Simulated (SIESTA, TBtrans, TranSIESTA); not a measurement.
## 2 layers of 2H-MoS2 between Sc(111) leads, the lead typed as fcc: electron transport

A study of how the conductance of 2 layers of 2H-MoS2 between Sc(111) leads, the lead typed as fcc changes with the level of theory. The current runs along the third cell vector; the first and last atoms are layers of the leads.

Main program and level: SIESTA 5.4.2, TranSIESTA 5.4.2 and TBtrans 5.4.2; PBE, numerical atomic orbitals (DZP), PseudoDojo norm-conserving files converted to PSML; other levels are named step by step, in the first sound run; inputs show where later runs differ.

Report form: the programs' logs are mostly left out.

## Step 1: Set-up

The cell holds 19 atoms: 13 Sc, 4 S and 2 Mo. Cell: a = 3.267 Å, b = 3.267 Å, c = 45.848 Å, α = 90.0°, β = 90.0°, γ = 60.0°. Regions: left electrode layer, 3 atoms (3 Sc); scattering region, 13 atoms (7 Sc, 4 S and 2 Mo); right electrode layer, 3 atoms (3 Sc). The structure's axis is c.

As a file:

```xyz
19
Lattice="3.2668 0.0000 0.0000 1.6334 2.8292 0.0000 0.0000 0.0000 45.8483" Properties=species:S:1:pos:R:3 pbc="T T T"
Sc    0.0000    0.0000    1.3337
Sc    1.6334    0.9431    4.0010
Sc    3.2668    1.8861    6.6684
Sc    0.0000    0.0000    9.3358
Sc    1.6334    0.9431   12.0031
Sc    3.2668    1.8861   14.6705
S     0.0000    0.0000   16.9705
Mo    1.6334    0.9431   18.5305
S     0.0000    0.0000   20.0905
S     1.6334    0.9431   23.0905
Mo    0.0000    0.0000   24.6505
S     1.6334    0.9431   26.2105
Sc    3.2668    1.8861   28.5105
Sc    0.0000    0.0000   31.1778
Sc    1.6334    0.9431   33.8452
Sc    3.2668    1.8861   36.5125
Sc    0.0000    0.0000   39.1799
Sc    1.6334    0.9431   41.8473
Sc    3.2668    1.8861   44.5146
```

## Step 2: One principal layer of the lead

First the electrode alone: a periodic run of one principal layer, saved for the self-energies. Its Fermi level is the reference for all that follows.

Contents of ELEC.fdf:

```
SystemLabel ELEC
NumberOfAtoms 3
NumberOfSpecies 3
%block ChemicalSpeciesLabel
  1 21 Sc
  2 16 S
  3 42 Mo
%endblock ChemicalSpeciesLabel
LatticeConstant 1.0 Ang
%block LatticeVectors
  3.266833 0.000000 0.000000
  1.633417 2.829161 0.000000
  0.000000 0.000000 8.002075
%endblock LatticeVectors
AtomicCoordinatesFormat Ang
%block AtomicCoordinatesAndAtomicSpecies
  0.000000 0.000000 1.333679 1
  1.633417 0.943054 4.001037 1
  3.266833 1.886107 6.668396 1
%endblock AtomicCoordinatesAndAtomicSpecies
XC.Functional GGA
XC.Authors PBE
PAO.BasisSize DZP
PAO.EnergyShift 0.01 Ry
PAO.SplitNorm 0.15
Mesh.Cutoff 300 Ry
ElectronicTemperature 300 K
Spin non-polarized
MaxSCFIterations 200
SCF.MustConverge true
SCF.DM.Tolerance 0.0001
SCF.H.Tolerance 0.001 eV
SCF.Mixer.Method Pulay
SCF.Mixer.Weight 0.05
SCF.Mixer.History 10
WriteMullikenPop 1
%block kgrid.MonkhorstPack
  8 0 0 0.0
  0 8 0 0.0
  0 0 12 0.0
%endblock kgrid.MonkhorstPack
Diag.ParallelOverK true
TS.HS.Save true
TS.DE.Save true
```

Started as:

```console
$ OMP_NUM_THREADS=1 mpirun -n 4 siesta ELEC.fdf > dzp.lead.out
```

Elapsed: 10 s, on 4 MPI ranks of Arm Neoverse V2, shared host; peak memory 0.75 GiB.

This step gave:

```
free energy                                    : -3948.5642 eV
Fermi energy                                   : -5.005 eV
orbitals                                       : 57
largest coupling past the next principal layer : 0 eV
```

SIESTA lists orbital radii in bohr. The longest on the lead's atoms, 7.95 bohr, is 4.21 Å, so two such orbitals overlap up to 8.42 Å; the nearest atoms of layers two apart are 10.83 Å apart. The projectors of the pseudopotentials let the Hamiltonian reach a little farther than the overlap.

A principal layer may touch only the next one. The stored Hamiltonian has no element past the next layer.

## Step 3: Self-consistent junction, 0 V, case PBE, DZP

This step: PBE, numerical atomic orbitals (DZP), PseudoDojo norm-conserving files converted to PSML; open system by non-equilibrium Green functions (TranSIESTA 5.4.2).

Now the junction itself. A periodic cycle gives a start, then the density is found from Green functions with open boundaries, summed on a complex contour that starts below the deepest valence shell.

Contents of DEV.fdf:

```
SystemLabel DEV
NumberOfAtoms 19
NumberOfSpecies 3
%block ChemicalSpeciesLabel
  1 21 Sc
  2 16 S
  3 42 Mo
%endblock ChemicalSpeciesLabel
LatticeConstant 1.0 Ang
%block LatticeVectors
  3.266833 0.000000 0.000000
  1.633417 2.829161 0.000000
  0.000000 0.000000 45.848299
%endblock LatticeVectors
AtomicCoordinatesFormat Ang
%block AtomicCoordinatesAndAtomicSpecies
  0.000000 0.000000 1.333679 1
  1.633417 0.943054 4.001037 1
  3.266833 1.886107 6.668396 1
  0.000000 0.000000 9.335754 1
  1.633417 0.943054 12.003112 1
  3.266833 1.886107 14.670470 1
  0.000000 0.000000 16.970470 2
  1.633417 0.943054 18.530470 3
  0.000000 0.000000 20.090470 2
  1.633417 0.943054 23.090470 2
  0.000000 0.000000 24.650470 3
  1.633417 0.943054 26.210470 2
  3.266833 1.886107 28.510470 1
  0.000000 0.000000 31.177829 1
  1.633417 0.943054 33.845187 1
  3.266833 1.886107 36.512545 1
  0.000000 0.000000 39.179903 1
  1.633417 0.943054 41.847262 1
  3.266833 1.886107 44.514620 1
%endblock AtomicCoordinatesAndAtomicSpecies
XC.Functional GGA
XC.Authors PBE
PAO.BasisSize DZP
PAO.EnergyShift 0.01 Ry
PAO.SplitNorm 0.15
Mesh.Cutoff 300 Ry
ElectronicTemperature 300 K
Spin non-polarized
MaxSCFIterations 200
SCF.MustConverge true
SCF.DM.Tolerance 0.002
SCF.H.Tolerance 0.03 eV
TS.SCF.DM.Tolerance 0.0001
TS.SCF.H.Tolerance 2.205e-04 Ry
SCF.Mixer.Method Pulay
SCF.Mixer.Weight 0.05
SCF.Mixer.History 10
WriteMullikenPop 1
%block kgrid.MonkhorstPack
  8 0 0 0.0
  0 8 0 0.0
  0 0 2 0.0
%endblock kgrid.MonkhorstPack
%block TS.Elecs
  Left
  Right
%endblock TS.Elecs
%block TS.Elec.Left
  HS ELEC.TSHS
  DM-init bulk
  chemical-potential Left
  semi-inf-direction -A3
  electrode-position 1
  bulk true
  Eta 0.0001 eV
  Out-of-core true
  tbt.Out-of-core false
%endblock TS.Elec.Left
%block TS.Elec.Right
  HS ELEC.TSHS
  DM-init bulk
  chemical-potential Right
  semi-inf-direction +A3
  electrode-position end -1
  bulk true
  Eta 0.0001 eV
  Out-of-core true
  tbt.Out-of-core false
%endblock TS.Elec.Right
%block TS.ChemPots
  Left
  Right
%endblock TS.ChemPots
%block TS.ChemPot.Left
  mu V/2
  contour.eq
    begin
      C-Left
      T-Left
    end
%endblock TS.ChemPot.Left
%block TS.Contour.C-Left
  part circle
  from -80.0 eV + V/2 to -10 kT + V/2
  points 40
  method g-legendre
%endblock TS.Contour.C-Left
%block TS.Contour.T-Left
  part tail
  from prev to inf
  points 10
  method g-fermi
%endblock TS.Contour.T-Left
%block TS.ChemPot.Right
  mu -V/2
  contour.eq
    begin
      C-Right
      T-Right
    end
%endblock TS.ChemPot.Right
%block TS.Contour.C-Right
  part circle
  from -80.0 eV - V/2 to -10 kT - V/2
  points 40
  method g-legendre
%endblock TS.Contour.C-Right
%block TS.Contour.T-Right
  part tail
  from prev to inf
  points 10
  method g-fermi
%endblock TS.Contour.T-Right
TS.Elecs.Neglect.Principal true
TS.Contours.Eq.Pole 2.5 eV
%block TS.Contours.nEq
  neq
%endblock TS.Contours.nEq
%block TS.Contour.nEq.neq
  part line
  from -|V|/2 - 5 kT to |V|/2 + 5 kT
  delta 0.02 eV
  method mid-rule
%endblock TS.Contour.nEq.neq
Diag.ParallelOverK true
SaveElectrostaticPotential true
DM.UseSaveDM true
SolutionMethod transiesta
TS.Voltage 0 eV
TS.SCF.dQ.Converge false
TS.Contours.nEq.Eta 0.005 eV
```

Started as:

```console
$ OMP_NUM_THREADS=1 mpirun -n 4 siesta DEV.fdf > dzp.scf0.out
```

It took 5.5 min on 4 MPI ranks; peak memory 1.1 GiB.

Numbers from this step:

```yaml
orbitals: 337
excess_charge_of_the_open_region: -1.13e-4 e
```

The open region is not held to a fixed charge; it ends 1.1e-4 electron under neutrality, which is small.

## Step 4: Transmission at zero bias, case PBE, DZP

This step: PBE, numerical atomic orbitals (DZP), PseudoDojo norm-conserving files converted to PSML; open system by non-equilibrium Green functions (TBtrans 5.4.2).

T(E) comes from the Green function of the saved Hamiltonian with both leads attached, energy by energy.

Contents of TBT.fdf:

```
TS.Voltage 0 eV
%block TBT.k
  16 0 0 0.0
  0 16 0 0.0
  0 0 1 0.0
%endblock TBT.k
%block TBT.Contour.line
  from -1.02 eV to 1.02 eV
  delta 0.04 eV
  method mid-rule
%endblock TBT.Contour.line
TBT.T.Bulk true
TBT.DOS.Gf true
TBT.T.Eig 0
TBT.Elecs.Eta 0.0001 eV
%include DEV.fdf
```

Started as:

```console
$ OMP_NUM_THREADS=1 mpirun -n 4 tbtrans TBT.fdf > dzp.tbt0.out
```

Elapsed: 37 s, on 4 MPI ranks; peak memory 0.18 GiB.

This step gave:

| Property | Result |
| --- | --- |
| transmission at the Fermi level | 0.2582 |
| open channels of the lead | 1.065 |
| conductance | 0.2462 G₀ |
| conductance per area | 2.06e14 S/m² |

One spin. The transmission by energy, zero at the Fermi level:

energy (eV), transmission and a bar:
```
   -1.000      0.004 
   -0.960      0.005 
   -0.880      0.007 #
   -0.840      0.002 
   -0.800      0.002 
   -0.720      0.001 
   -0.680      0.001 
   -0.640      0.002 
   -0.560      0.002 
   -0.520      0.001 
   -0.440      0.001 
   -0.400      0.005 
   -0.360      0.006 
   -0.280      0.006 #
   -0.240      0.016 #
   -0.200      0.021 ##
   -0.120      0.058 #####
   -0.080      0.109 ##########
   -0.040      0.212 ####################
    0.000      0.258 ########################
    0.040      0.306 #############################
    0.080      0.320 ##############################
    0.120      0.292 ###########################
    0.200      0.113 ###########
    0.240      0.053 #####
    0.280      0.079 #######
    0.360      0.126 ############
    0.400      0.104 ##########
    0.440      0.116 ###########
    0.520      0.114 ###########
    0.560      0.095 #########
    0.600      0.132 ############
    0.640      0.098 #########
    0.680      0.149 ##############
    0.720      0.206 ###################
    0.800      0.254 ########################
    0.840      0.233 ######################
    0.880      0.251 ########################
    0.960      0.189 ##################
    1.000      0.237 ######################
```

At the mean Fermi level; k in fractions of b1, b2. Transmission by k, the first 40 of 130 rows:

```csv
k1,k2,weight,t
-0.4375,2.24e-17,0.007812,3.66e-5
-0.375,-1.79e-17,0.007812,0.00607
-0.3125,6.69e-18,0.007812,0.3141
-0.25,-9.97e-18,0.007812,0.4192
-0.1875,-8.96e-18,0.007812,0.07357
-0.125,-4.99e-18,0.007812,9.81e-5
-0.0625,-2.49e-18,0.007812,3.44e-16
0,0,0.003906,1.20e-16
0.5,1.99e-17,0.003906,9.52e-6
-0.4375,0.0625,0.007812,1.80e-6
-0.375,0.0625,0.007812,0.003283
-0.3125,0.0625,0.007812,0.2198
-0.25,0.0625,0.007812,0.9529
-0.1875,0.0625,0.007812,0.346
-0.125,0.0625,0.007812,0.007045
-0.0625,0.0625,0.007812,5.54e-13
0,0.0625,0.007812,3.44e-16
0.0625,0.0625,0.007812,3.43e-16
0.125,0.0625,0.007812,5.58e-13
0.1875,0.0625,0.007812,0.007071
0.25,0.0625,0.007812,0.3467
0.3125,0.0625,0.007812,0.9537
0.375,0.0625,0.007812,0.2195
0.4375,0.0625,0.007812,0.003287
0.5,0.0625,0.007812,1.80e-6
-0.4375,0.125,0.007812,1.54e-5
-0.375,0.125,0.007812,0.006746
-0.3125,0.125,0.007812,0.2762
-0.25,0.125,0.007812,0.7509
-0.1875,0.125,0.007812,0.1902
-0.125,0.125,0.007812,0.1694
-0.0625,0.125,0.007812,0.007047
0,0.125,0.007812,9.81e-5
0.0625,0.125,0.007812,5.58e-13
0.125,0.125,0.007812,9.83e-5
0.1875,0.125,0.007812,0.007071
0.25,0.125,0.007812,0.1706
0.3125,0.125,0.007812,0.1912
0.375,0.125,0.007812,0.7452
0.4375,0.125,0.007812,0.2771
```

Mulliken DOS an atom, one spin over height of the atomic layer and energy from the Fermi level.

Values in states/eV, 22 rows by 13 columns, each cell a mean:
```
0.71 0.75 0.84 0.12 0.71 0.28 0.28 0.71 0.12 0.84 0.75 0.73 0.84
0.69 0.75 0.83 0.11 0.72 0.31 0.31 0.72 0.11 0.83 0.74 0.70 0.84
0.97 0.93 0.97 0.16 0.99 0.19 0.19 0.99 0.16 0.97 0.93 1.01 1.11
0.81 0.68 0.76 0.16 0.98 0.21 0.21 0.98 0.16 0.76 0.68 0.83 0.90
0.86 0.71 0.71 0.10 0.44 0.12 0.12 0.44 0.10 0.71 0.71 0.89 0.89
0.85 0.72 0.74 0.22 0.92 0.11 0.11 0.93 0.22 0.74 0.72 0.85 0.78
0.87 0.72 0.79 0.31 0.67 0.12 0.12 0.67 0.31 0.79 0.72 0.84 0.72
0.78 0.67 0.73 0.42 1.08 0.15 0.15 1.08 0.42 0.73 0.68 0.76 0.73
0.92 0.62 0.68 0.30 0.86 0.09 0.09 0.86 0.30 0.68 0.62 0.93 0.83
0.97 0.70 1.05 0.37 1.13 0.13 0.13 1.13 0.37 1.05 0.70 1.02 0.87
0.97 0.85 1.06 0.30 1.15 0.14 0.14 1.15 0.30 1.06 0.85 1.04 0.94
0.87 1.04 1.11 0.19 0.79 0.11 0.11 0.79 0.19 1.11 1.04 0.93 0.94
0.82 0.89 0.96 0.07 0.30 0.04 0.04 0.30 0.07 0.96 0.88 0.89 0.98
0.83 0.83 0.86 0.04 0.12 0.02 0.02 0.12 0.04 0.86 0.82 0.91 0.89
0.81 0.87 0.78 0.03 0.08 0.01 0.01 0.08 0.03 0.78 0.86 0.89 0.87
0.86 0.95 0.66 0.02 0.05 0.01 0.01 0.05 0.02 0.67 0.97 0.93 0.86
0.50 0.47 0.26 0.01 0.01 0.00 0.00 0.01 0.01 0.26 0.47 0.54 0.43
0.45 0.41 0.29 0.01 0.02 0.00 0.00 0.02 0.01 0.29 0.41 0.50 0.49
0.36 0.35 0.28 0.01 0.03 0.01 0.01 0.03 0.01 0.28 0.34 0.39 0.39
0.59 0.51 0.36 0.01 0.03 0.01 0.01 0.03 0.01 0.36 0.51 0.68 0.67
0.42 0.42 0.36 0.02 0.04 0.01 0.01 0.04 0.02 0.36 0.42 0.47 0.42
0.35 0.41 0.37 0.02 0.04 0.01 0.01 0.04 0.02 0.38 0.41 0.39 0.33
```
Columns: height of the atomic layer (Å) from 9.34 to 36.5 (not evenly spaced); rows upwards: energy from the Fermi level (eV) from -1 to 1.

One spin. Table of open channels of the lead by energy, zero at the Fermi level:

```csv
energy (eV),open channels of the lead
-1.000,0.773
-0.920,0.726
-0.800,0.725
-0.720,0.585
-0.600,0.565
-0.520,0.345
-0.440,0.573
-0.320,0.901
-0.240,1.09
-0.160,1.11
-0.040,1.16
0.000,1.06
0.040,1.11
0.160,0.854
0.240,0.916
0.320,0.790
0.440,1.01
0.520,1.01
0.600,1.10
0.720,1.15
0.800,1.31
0.920,1.15
1.000,1.15
```

One spin; device region. Table of density of states, device by energy, zero at the Fermi level; read off at these points:

```csv
energy (eV),"density of states, device (states/eV)"
-1.000,2.73
-0.920,2.93
-0.880,3.25
-0.800,5.06
-0.720,2.50
-0.640,2.69
-0.600,3.19
-0.520,2.61
-0.440,4.04
-0.360,6.08
-0.320,6.08
-0.240,6.41
-0.160,6.92
-0.120,7.48
-0.040,9.82
0.000,10.3
0.040,10.1
0.120,9.33
0.160,10.0
0.240,6.90
0.320,8.99
0.360,8.84
0.440,7.77
0.520,9.70
0.600,7.31
0.640,6.35
0.720,9.47
0.800,11.0
0.880,7.36
0.920,7.91
1.000,8.61
```

The conductance is 0.246 G0. By hand: With G0 = 2e²/h = 77.48 µS, G = 0.246 × 77.48 µS = 19.1 µS, a resistance of 52.4 kΩ a cell. Per area that is a resistance of 0.00484 Ω µm², or 3.76 fΩ m² once the contact resistance of the lead's 1.098 channels (thermal mean) is taken off.

## Step 5: The junction at zero bias, case basis SZP

This step: PBE, numerical atomic orbitals (SZP), PseudoDojo norm-conserving files converted to PSML; open system by non-equilibrium Green functions (TranSIESTA 5.4.2).

Changed here: basis SZP. A smaller basis is cheaper as a rule and a larger one more complete; the conductance shows what that is worth. The electrode was run again at this level first.

DEV.fdf: that of step 3 with these lines changed.

```diff
@@ -38,3 +38,3 @@
 XC.Authors PBE
-PAO.BasisSize DZP
+PAO.BasisSize SZP
 PAO.EnergyShift 0.01 Ry
```

Started as:

```console
$ OMP_NUM_THREADS=1 mpirun -n 4 siesta DEV.fdf > szp.scf0.out
```

The job ended after 2 min (4 MPI ranks; peak memory 0.95 GiB).

The open region is not held to a fixed charge; it ends 7.2e-4 electron under neutrality, which is small. The largest force on an atom between the electrode layers and over 3 Å from them is 1.1 eV/Å, so this geometry lies well off its minimum at this level.

## Step 6: Transmission at zero bias, case basis SZP

This step: PBE, numerical atomic orbitals (SZP), PseudoDojo norm-conserving files converted to PSML; open system by non-equilibrium Green functions (TBtrans 5.4.2).

TBT.fdf is that of step 4.

Started as:

```console
$ OMP_NUM_THREADS=1 mpirun -n 4 tbtrans TBT.fdf > szp.tbt0.out
```

Run time: 14 s. Hardware: 4 MPI ranks; peak memory 0.18 GiB.

One spin. Transmission against energy, zero at the Fermi level:

```csv
energy (eV),transmission
-1.000,0.00377
-0.960,0.00535
-0.880,0.00823
-0.840,0.00165
-0.800,0.00189
-0.720,0.00129
-0.680,0.00137
-0.640,0.00132
-0.560,0.00165
-0.520,2.6e-5
-0.440,0.00168
-0.400,0.00293
-0.360,0.00580
-0.280,0.00663
-0.240,0.0100
-0.200,0.0171
-0.120,0.0704
-0.080,0.0924
-0.040,0.219
0.000,0.263
0.040,0.321
0.080,0.308
0.120,0.300
0.200,0.0992
0.240,0.0772
0.280,0.0869
0.320,0.123
0.360,0.116
0.400,0.0901
0.440,0.0788
0.520,0.0673
0.560,0.0763
0.640,0.101
0.680,0.129
0.720,0.138
0.800,0.217
0.840,0.234
0.880,0.216
0.960,0.241
1.000,0.224
```

The conductance is 0.251 G0, 1.8 % over that of the case PBE, DZP. Per area that is a resistance of 0.00476 Ω µm², or 3.68 fΩ m² once the contact resistance of the lead's 1.110 channels (thermal mean) is taken off.

## Step 7: The junction at zero bias, case functional LDA

This step: LDA, numerical atomic orbitals (DZP), PseudoDojo norm-conserving files converted to PSML; open system by non-equilibrium Green functions (TranSIESTA 5.4.2).

Changed here: functional LDA. The functional moves the levels of the channel against the Fermi level. The electrode was run again at this level first.

DEV.fdf: that of step 5 with these lines changed.

```diff
@@ -36,5 +36,5 @@
 %endblock AtomicCoordinatesAndAtomicSpecies
-XC.Functional GGA
-XC.Authors PBE
-PAO.BasisSize SZP
+XC.Functional LDA
+XC.Authors PW92
+PAO.BasisSize DZP
 PAO.EnergyShift 0.01 Ry
```

Started as:

```console
$ OMP_NUM_THREADS=1 mpirun -n 4 siesta DEV.fdf > lda.scf0.out
```

Run time: 5.5 min. Hardware: 4 MPI ranks; peak memory 1.1 GiB.

The open region is not held to a fixed charge; it ends 2.8e-5 electron over neutrality, which is small.

## Step 8: Transmission at zero bias, case functional LDA

This step: LDA, numerical atomic orbitals (DZP), PseudoDojo norm-conserving files converted to PSML; open system by non-equilibrium Green functions (TBtrans 5.4.2).

TBT.fdf is that of step 6.

Started as:

```console
$ OMP_NUM_THREADS=1 mpirun -n 4 tbtrans TBT.fdf > lda.tbt0.out
```

It took 38 s on 4 MPI ranks; peak memory 0.18 GiB.

One spin. Transmission against energy, zero at the Fermi level:

```csv
energy (eV),transmission
-1.000,0.00522
-0.920,0.00666
-0.880,0.00990
-0.800,0.00278
-0.720,0.00179
-0.640,0.00258
-0.600,0.00229
-0.520,9.9e-6
-0.440,1.0e-3
-0.360,0.00663
-0.320,0.00718
-0.240,0.0262
-0.160,0.0388
-0.120,0.0742
-0.040,0.206
0.000,0.268
0.040,0.309
0.080,0.312
0.120,0.311
0.160,0.156
0.240,0.0999
0.320,0.125
0.360,0.149
0.440,0.130
0.520,0.115
0.600,0.116
0.640,0.124
0.720,0.247
0.800,0.296
0.880,0.262
0.920,0.224
1.000,0.231
```

The conductance is 0.252 G0, 2.5 % over that of the case PBE, DZP. Per area that is a resistance of 0.00473 Ω µm², or 3.60 fΩ m² once the contact resistance of the lead's 1.062 channels (thermal mean) is taken off.

## Step 9: Self-consistent junction, 0 V, case basis TZP

This step: PBE, numerical atomic orbitals (TZP), PseudoDojo norm-conserving files converted to PSML; open system by non-equilibrium Green functions (TranSIESTA 5.4.2).

Changed here: basis TZP. A smaller basis is cheaper as a rule and a larger one more complete; the conductance shows what that is worth. The electrode was run again at this level first.

DEV.fdf: that of step 7 with these lines changed.

```diff
@@ -36,5 +36,5 @@
 %endblock AtomicCoordinatesAndAtomicSpecies
-XC.Functional LDA
-XC.Authors PW92
-PAO.BasisSize DZP
+XC.Functional GGA
+XC.Authors PBE
+PAO.BasisSize TZP
 PAO.EnergyShift 0.01 Ry
```

Started as:

```console
$ OMP_NUM_THREADS=1 mpirun -n 4 siesta DEV.fdf > tzp.scf0.out
```

Run time: 20 min. Hardware: 4 MPI ranks; peak memory 1.3 GiB.

The open region is not held to a fixed charge; it ends 2.5e-4 electron over neutrality, which is small.

## Step 10: Transmission at zero bias, case basis TZP

This step: PBE, numerical atomic orbitals (TZP), PseudoDojo norm-conserving files converted to PSML; open system by non-equilibrium Green functions (TBtrans 5.4.2).

TBT.fdf is that of step 8.

Started as:

```console
$ OMP_NUM_THREADS=1 mpirun -n 4 tbtrans TBT.fdf > tzp.tbt0.out
```

It took 77 s on 4 MPI ranks; peak memory 0.21 GiB.

One spin. The transmission by energy, zero at the Fermi level:

```csv
energy (eV),transmission
-1.000,0.00392
-0.920,0.00733
-0.800,0.00205
-0.720,0.00133
-0.600,0.00152
-0.520,5.7e-4
-0.440,0.00217
-0.320,0.00552
-0.240,0.0130
-0.160,0.0275
-0.040,0.200
0.000,0.246
0.040,0.297
0.080,0.320
0.160,0.178
0.240,0.0531
0.320,0.118
0.400,0.120
0.440,0.106
0.520,0.126
0.600,0.132
0.720,0.200
0.800,0.261
0.920,0.194
1.000,0.206
```

The conductance is 0.237 G0, 3.9 % under that of the case PBE, DZP. Per area that is a resistance of 0.00504 Ω µm², or 3.94 fΩ m² once the contact resistance of the lead's 1.087 channels (thermal mean) is taken off.

## Step 11: The junction at zero bias

This step: PBE, numerical atomic orbitals (TZP), PseudoDojo norm-conserving files converted to PSML; open system by non-equilibrium Green functions (TranSIESTA 5.4.2).

Changed here: basis TZP, energy shift 0.002 Ry. A smaller basis is cheaper as a rule and a larger one more complete; the conductance shows what that is worth. The electrode was run again at this level first.

DEV.fdf: that of step 9 with these lines changed.

```diff
@@ -39,3 +39,3 @@
 PAO.BasisSize TZP
-PAO.EnergyShift 0.01 Ry
+PAO.EnergyShift 0.002 Ry
 PAO.SplitNorm 0.15
```

Started as:

```console
$ OMP_NUM_THREADS=1 mpirun -n 4 siesta DEV.fdf > long.scf0.out
```

The job ended after 42 min (4 MPI ranks; peak memory 1.7 GiB).

The run stopped without converging, so none of its numbers is a property of the system.

The cycle did not settle within its cap; gentler mixing or a higher electronic temperature are the usual first tries.

(Part 1 of 2 ends here.)

[Logs are printed without paths, hosts, clocks, repeated set-up lines and the standing remarks that a program may print on its own settings, such as how far it seeks lower states.]

[Hosts, paths, dates, database ids (printed as entryN), source tags and the programs' standing remarks are cut or masked in the printed files.]
